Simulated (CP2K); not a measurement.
Consider silanol at its PBE geometry (Å).

```xyz
6

Si   -0.3978   -0.0267    0.0094
O     1.1940   -0.4853    0.0760
H    -0.5167    1.4503   -0.1766
H    -1.0717   -0.7187   -1.1246
H    -1.0696   -0.4210    1.2783
H     1.8618    0.2014   -0.0624
```

Method: CP2K XAS_TDP, all-electron GAPW, PBEh(45%), aug-pc-2, TDA, GW2X-corrected core level, ZORA, spin–orbit coupling.

Where do the Si L₂,₃-edge lines lie, and how strong are they?

Leading lines: Si1 105.20 eV. The leading line of an atom is its first one with 35 % of the strongest within 2.5 eV of its lowest line over the strength cut. Core ionisation energies at this level: Si1 107.29/107.52/107.90 eV; the 2p½ level lies 0.50 eV above the 2p3/2 pair.

The first six lines of each atom computed with a strength over 0.0003:

```tsv
atom	energy (eV)	states	strength, one atom	above the computed threshold
Si1 (bonded to O and 3 H)	103.56	1	0.0004	
	103.77	2	0.0037	
	103.89	1	0.0030	
	104.30	1	0.0013	
	104.34	1	0.0033	
	104.44	1	0.0040
```

Lines are vertical, at one geometry, with no vibrational structure. GW2X ionisation energies and lines can be off by 1 to 2 eV either way, and a good line position may hide errors that cancel. Rydberg lines, and the discretised continuum above threshold, depend on the basis and the box.

Cost of the run (CP2K, core-level spectrum, PBEh(45%), all-electron, H4OSi, 6 atoms, basis aug-pc-2): 30 s of wall time on 2 threads of Arm Neoverse V1, shared host.

[Banner, clock and machine lines of the logs are left out without a mark of their own.]

[Logs are printed without paths, hosts, clocks, repeated set-up lines and the standing remarks that a program may print on its own settings, such as how far it seeks lower states.]

[Hosts, paths, dates, database ids (printed as entryN), source tags and the programs' standing remarks are cut or masked in the printed files.]
